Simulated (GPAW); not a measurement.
## Si K-edge XANES of TiSi2 (Zhiqinite, Fddd)

How does the Si K edge of TiSi2 (Zhiqinite, Fddd) move when the bonds are compressed or stretched?

Method: X-ray absorption from dipole matrix elements to empty bands, plane-wave PAW LDA, in GPAW 26.7.0.

The database entry behind the starting cell is an old determination (1939), so it need not match the best structure at ambient conditions.

**1. The starting structure**

The structure is orthorhombic, space group Fddd (No. 70). The conventional cell has a = 4.773 Å, b = 8.236 Å, c = 8.523 Å, α = 90.00°, β = 90.00°, γ = 90.00°. Nearest to Ti lie 10 Si at 2.54 to 2.75 Å. Nearest to Si lie 5 Ti at 2.54 to 2.75 Å and 5 Si at 2.54 to 2.75 Å. Farther neighbours are not listed.

Structure file:

```
Ti Si
1.0
     0.00000    4.11800    4.26150
     2.38650    0.00000    4.26150
     2.38650    4.11800    0.00000
Ti Si
2 4
Direct
  0.50000 0.50000 0.50000
  0.75000 0.75000 0.75000
  0.83300 0.16700 0.83300
  0.16700 0.83300 0.16700
  0.41700 0.08300 0.41700
  0.08300 0.41700 0.08300
```

**2. Ground state of the crystal**

The ground state comes first: it tells whether the system has a gap, which decides how the excited electron is treated.

File scf.py:

```python
import numpy as np
from ase import Atoms
from ase.parallel import parprint, paropen
from gpaw import GPAW, PW, FermiDirac, Mixer, MixerDif, setup_paths
from gpaw.test import gen
setup_paths.insert(0, '.')
gen('Si', name='nch1s', xcname='LDA', corehole=(1, 0, 0), write_xml=True)
from gpaw.mpi import world
world.barrier()

atoms = Atoms('Ti2Si4',
    cell=[[0, 4.118, 4.2615],
     [2.3865, 0, 4.2615],
     [2.3865, 4.118, 0]],
    scaled_positions=[[0.5, 0.5, 0.5],
     [0.75, 0.75, 0.75],
     [0.833, 0.167, 0.833],
     [0.167, 0.833, 0.167],
     [0.417, 0.083, 0.417],
     [0.083, 0.417, 0.083]],
    pbc=True)
atoms.calc = calc = GPAW(legacy_gpaw=True, mode=PW(430, force_complex_dtype=True), xc='LDA', setups={2: 'nch1s'},
    kpts={'size': (7, 7, 7), 'gamma': True}, occupations=FermiDirac(0.05),
    charge=0, mixer=Mixer(0.1, 5, 50), maxiter=150,
    convergence={'density': 0.0001, 'eigenstates': 1e-6}, txt='scf.txt')
energy = atoms.get_potential_energy() + calc.get_reference_energy()
ef = calc.get_fermi_level()
out = dict(energy=energy, fermi=ef, forces=atoms.get_forces().tolist())
parprint(f'all-electron energy {energy:.4f} eV, Fermi level {ef:.4f} eV')
ev = np.array([[calc.get_eigenvalues(k, s) for k in range(len(calc.get_ibz_k_points()))] for s in range(calc.get_number_of_spins())])
out['homo'], out['lumo'], out['counts'] = ev[ev < ef].max(), ev[ev > ef].min(), sorted(set((ev < ef).sum((0, 2)).tolist()))
out['filled'] = (ev[:, 0] < ef).sum(1).tolist()
import json
with paropen('out.json', 'w') as f:
    json.dump(out, f)
```

On the command line:

```bash
> OMP_NUM_THREADS=1 mpirun -n 4 gpaw python scf.py
```

Numbers of over 12 decimals in the logs are rounded to 6 here.

What it wrote:

```text
Input parameters:
  convergence: {density: 0.0001,
                eigenstates: 1e-06}
  kpts: {gamma: True,
         size: (7, 7, 7)}
  maxiter: 150
  mixer: {backend: pulay,
          beta: 0.1,
          method: separate,
          nmaxold: 5,
          weight: 50}
  mode: {ecut: 430.0,
         force_complex_dtype: True,
         name: pw}
  occupations: {fixmagmom: False,
                name: fermi-dirac,
                width: 0.05}
  setups: {2: nch1s}

Initialize ...

[... PAW data sets ...]

Reference energy: -77782.750859  # eV

Spin-paired calculation

[... convergence settings ...]
Symmetries present (total): 2
  [... symmetry matrices ...]

343 k-points: 7 x 7 x 7 Monkhorst-Pack grid
100 k-points in the irreducible part of the Brillouin zone
       k-points in crystal coordinates                weights
   0:     0.00000000    0.00000000    0.00000000          1/343
   1:     0.00000000    0.14285714    0.14285714          2/343
   2:     0.00000000    0.28571429    0.28571429          2/343
   3:     0.00000000    0.42857143    0.42857143          2/343
   4:     0.14285714   -0.42857143   -0.42857143          4/343
   5:     0.14285714   -0.42857143    0.42857143          2/343
   6:     0.14285714   -0.28571429   -0.42857143          2/343
   7:     0.14285714   -0.28571429   -0.28571429          4/343
   8:     0.14285714   -0.14285714   -0.28571429          2/343
   9:     0.14285714   -0.14285714   -0.14285714          4/343
          ...
  99:     0.42857143    0.42857143    0.42857143          4/343

Wave functions: Plane wave expansion
  Cutoff energy: 430.000 eV
  Number of coefficients (min, max): 1659, 1710
  Pulay-stress correction: 0.000000 eV/Ang^3 (de/decut=0.000000)
  Using FFTW library
  Wavefunction extrapolation:
    Improved wavefunction reuse through dual PAW basis

Occupation numbers: Fermi-Dirac:
  width: 0.0500  # eV

Eigensolver
   Davidson(niter=2)

Densities:
  Coarse grid: 30*30*30 grid
  Fine grid: 60*60*60 grid
  Total Charge: 0.000000

Density mixing:
  Method: separate
  Backend: pulay
  Linear mixing parameter: 0.1
  old densities: 5
  Width of damping distribution: 1.1
  Damping of long wavelength oscillations: 50

[... Hamiltonian set-up ...]
Number of atoms: 6
Number of atomic orbitals: 42
Number of bands in calculation: 28
Number of valence electrons: 40
Bands to converge: occupied

... initialized

Initializing position-dependent things.

Density initialized from atomic densities
Creating initial wave functions:
  28 bands from LCAO basis set

                Ti

              Si

            Ti
           Si

         Si
       Si

Atomic positions and initial magnetic moments

Positions:
   0 Ti     2.386500    4.118000    4.261500    ( 0.0000,  0.0000,  0.0000)
   1 Ti     3.579750    6.177000    6.392250    ( 0.0000,  0.0000,  0.0000)
   2 Si     2.386500    6.860588    4.261500    ( 0.0000,  0.0000,  0.0000)
   3 Si     2.386500    1.375412    4.261500    ( 0.0000,  0.0000,  0.0000)
   4 Si     1.193250    3.434412    2.130750    ( 0.0000,  0.0000,  0.0000)
   5 Si     1.193250    0.683588    2.130750    ( 0.0000,  0.0000,  0.0000)

Unit cell:
           periodic     x           y           z      points  spacing
  1. axis:    yes    0.000000    4.118000    4.261500    30     0.1239
  2. axis:    yes    2.386500    0.000000    4.261500    30     0.1239
  3. axis:    yes    2.386500    4.118000    0.000000    30     0.1239

  Lengths:   5.926070   4.884236   4.759549
  Angles:   75.818355  53.042013  51.139632

Effective grid spacing dv^(1/3) = 0.1458

iter:   1   -42.658655
iter:   2   -42.722289   -0.79  -1.23
iter:   3   -42.516923   -1.62  -1.26
iter:   4   -42.598517   -1.63  -1.59
iter:   5   -42.842658   -0.83  -1.94
iter:   6   -42.537403   -1.90  -1.71
iter:   7   -42.534969   -1.48  -2.03
iter:   8   -42.521804c  -2.87  -2.42
iter:   9   -42.522430c  -2.91  -2.80
iter:  10   -42.520738c  -3.80  -2.83
iter:  11   -42.520769c  -4.54  -3.73
iter:  12   -42.520769c  -5.16  -3.84
iter:  13   -42.520753c  -5.94  -3.68
iter:  14   -42.520754c  -5.61  -4.07c
iter:  15   -42.520753c  -7.15c -4.35c

Converged after 15 iterations.

Dipole moment: (-3.119684, -5.383138, -5.570724) |e|*Ang

Energy contributions relative to reference atoms: (reference = -77782.750859)

Kinetic:        +39.636132
Potential:      -31.166125
External:        +0.000000
XC:             -50.830039
Entropy (-ST):   -0.019772
Local:           -0.150835
SIC:             +0.000000
--------------------------
Free energy:    -42.530638
Extrapolated:   -42.520753

Showing only first 2 kpts
 Kpt  Band  Eigenvalues  Occupancy
  0    18      7.86031    2.00000
  0    19      8.07931    2.00000
  0    20      8.59478    2.00000
  0    21     11.52521    0.00000

  1    18      8.67101    2.00000
  1    19      8.85834    2.00000
  1    20      9.04916    1.99986
  1    21     11.30531    0.00000

Fermi level: 9.52609

No gap
No difference between direct/indirect transitions

Forces in eV/Ang:
  0 Ti    0.00000   -0.00000    0.00000
  1 Ti    0.00000    0.00000    0.00000
  2 Si    0.00000    0.15017    0.00000
  3 Si    0.00000   -0.15017    0.00000
  4 Si    0.00000   -0.15017    0.00000
  5 Si    0.00000    0.15017    0.00000
Scalar-relativistic atomic LDA calculation for Si (Silicon, Z=14)
Core hole in 1s state (1s occupation: 2.0)
450 radial gridpoints.
|------------------------------------------------|
|------------------------------------------------|
[... the atom generator's iteration count ...]

Energy contributions:
-------------------------
Kinetic:     +289.200818
XC:           -19.595459
Potential:   -558.407745
-------------------------
Total:       -288.802385

state      eigenvalue         ekin         rmax
-----------------------------------------------
1s^2.0 :   -65.348349    92.179850        0.073
2s^2.0 :    -5.098251    13.047377        0.456
2p^6.0 :    -3.513548    12.237934        0.387
3s^2.0 :    -0.399754     1.628943        1.773
3p^2.0 :    -0.152955     1.030438        2.146
-----------------------------------------------
(units: Bohr and Hartree)

Generating PAW setup
Kinetic energy of the core from tauc = 284.492433
Cutoffs:
rc(s)=2.000
rc(p)=2.000
rc(d)=2.000
rc(vbar)=1.800
rc(comp)=2.000
rc(nct)=2.000

Kinetic energy of the core states: 283.882055
Charge: 0.0
Core electrons: 10.0
Valence electrons: 4.0
Pseudo-core charge: 0.185992
Shape function alpha=2.500
Pseudo-electron charge 4.425116
state    eigenvalue         norm
--------------------------------
3s(2) :    -0.399754     1.114161
*s    :     0.600246
3p(2) :    -0.152955     1.005401
*p    :     0.847045
*d    :     0.000000
--------------------------------

Diagonalizing with gridspacing h=0.050

state   all-electron     PAW
-------------------------------
3s:      -0.399754    -0.399911
3p:      -0.152955    -0.153089
*d:                    0.032715
*f:                    0.069217
-------------------------------
<dir> UserWarning: Initial realspace grid (30,24,24) inconsistent with symmetries.
  warnings.warn(
<dir> UserWarning: Initial realspace grid (30,24,24) inconsistent with symmetries.
  warnings.warn(
<dir> UserWarning: Using symmetrized grid: (30,30,30).

  warnings.warn('Using symmetrized grid: ({},{},{}).\n'.format(*N_c))
<dir> UserWarning: Using symmetrized grid: (30,30,30).

  warnings.warn('Using symmetrized grid: ({},{},{}).\n'.format(*N_c))
<dir> UserWarning: Initial realspace grid (30,24,24) inconsistent with symmetries.
  warnings.warn(
<dir> UserWarning: Using symmetrized grid: (30,30,30).

  warnings.warn('Using symmetrized grid: ({},{},{}).\n'.format(*N_c))
<dir> UserWarning: Initial realspace grid (30,24,24) inconsistent with symmetries.
  warnings.warn(
<dir> UserWarning: Using symmetrized grid: (30,30,30).

  warnings.warn('Using symmetrized grid: ({},{},{}).\n'.format(*N_c))
all-electron energy -77825.2716 eV, Fermi level 9.5261 eV
```

Wall time 36 s (4 MPI ranks of Intel Xeon Platinum 8488C (Sapphire Rapids), shared host); peak memory 0.25 GiB; 2.4 min of CPU time.

The mesh shows no gap, so the system is treated as a metal and the core electron is put at the Fermi level (neutral cell).

**3. Reference energy of the supercell**

The photon energy needs a difference of total energies, so the cell and mesh of the coming hole run are first run without a hole.

scf.py, as its differences from that of step 2:

```diff
@@ -10,15 +10,27 @@
 
-atoms = Atoms('Ti2Si4',
-    cell=[[0, 4.118, 4.2615],
-     [2.3865, 0, 4.2615],
-     [2.3865, 4.118, 0]],
-    scaled_positions=[[0.5, 0.5, 0.5],
-     [0.75, 0.75, 0.75],
-     [0.833, 0.167, 0.833],
-     [0.167, 0.833, 0.167],
-     [0.417, 0.083, 0.417],
-     [0.083, 0.417, 0.083]],
+atoms = Atoms('Ti6Si12',
+    cell=[[0, -4.118, -4.2615],
+     [0, -4.118, 4.2615],
+     [-7.1595, -4.118, 0]],
+    scaled_positions=[[0.16666667, 0.16666667, 0.66666667],
+     [0.5, 0.5, 0],
+     [0.83333333, 0.83333333, 0.33333333],
+     [0.75, 0.25, 0.5],
+     [0.08333333, 0.58333333, 0.83333333],
+     [0.41666667, 0.91666667, 0.16666667],
+     [0.83366667, 0.83366667, 0.66666667],
+     [0.167, 0.167, 0],
+     [0.50033333, 0.50033333, 0.33333333],
+     [0.49966667, 0.49966667, 0.66666667],
+     [0.833, 0.833, 0],
+     [0.16633333, 0.16633333, 0.33333333],
+     [0.41633333, 0.91633333, 0.83333333],
+     [0.74966667, 0.24966667, 0.16666667],
+     [0.083, 0.583, 0.5],
+     [0.75033333, 0.25033333, 0.83333333],
+     [0.08366667, 0.58366667, 0.16666667],
+     [0.417, 0.917, 0.5]],
     pbc=True)
-atoms.calc = calc = GPAW(legacy_gpaw=True, mode=PW(430, force_complex_dtype=True), xc='LDA', setups={2: 'nch1s'},
-    kpts={'size': (7, 7, 7), 'gamma': True}, occupations=FermiDirac(0.05),
+atoms.calc = calc = GPAW(legacy_gpaw=True, mode=PW(430, force_complex_dtype=True), xc='LDA', setups={6: 'nch1s'},
+    kpts={'size': (4, 4, 4), 'gamma': True}, occupations=FermiDirac(0.1),
     charge=0, mixer=Mixer(0.1, 5, 50), maxiter=150,
```

What it wrote:

```text
Input parameters:
  convergence: {density: 0.0001,
                eigenstates: 1e-06}
  kpts: {gamma: True,
         size: (4, 4, 4)}
  maxiter: 150
  mixer: {backend: pulay,
          beta: 0.1,
          method: separate,
          nmaxold: 5,
          weight: 50}
  mode: {ecut: 430.0,
         force_complex_dtype: True,
         name: pw}
  occupations: {fixmagmom: False,
                name: fermi-dirac,
[...]
3s(2) :    -0.399754     1.114161
*s    :     0.600246
3p(2) :    -0.152955     1.005401
*p    :     0.847045
*d    :     0.000000
--------------------------------

Diagonalizing with gridspacing h=0.050

state   all-electron     PAW
-------------------------------
3s:      -0.399754    -0.399911
3p:      -0.152955    -0.153089
*d:                    0.032715
*f:                    0.069217
-------------------------------
all-electron energy -233475.8789 eV, Fermi level 9.5434 eV
[key lines of the parts left out:]
Converged after 22 iterations.
Dipole moment: (-0.000000, -0.000000, 25.051660) |e|*Ang
Free energy:   -127.728106
Fermi level: 9.54335
```

Run time: 1.8 min. Hardware: 4 MPI ranks; peak memory 0.4 GiB.

Reference energy: -233475.879 eV with the cores included.

(Continued in part 2 of 4.)

[Banner, clock and machine lines of the logs are left out without a mark of their own.]

[Logs are printed without paths, hosts, clocks, repeated set-up lines and the standing remarks that a program may print on its own settings, such as how far it seeks lower states.]

[Hosts, paths, dates, database ids (printed as entryN), source tags and the programs' standing remarks are cut or masked in the printed files.]

[Lists of maxima count a maximum above −3 eV only where it reaches 4 % of the highest in the window and stands out from its surroundings by 2 % of it (1.5 % where it reaches 55 %); shoulders and weaker maxima are passed over, and of the rest the first, up to two pre-edge ones and the few strongest are named.]
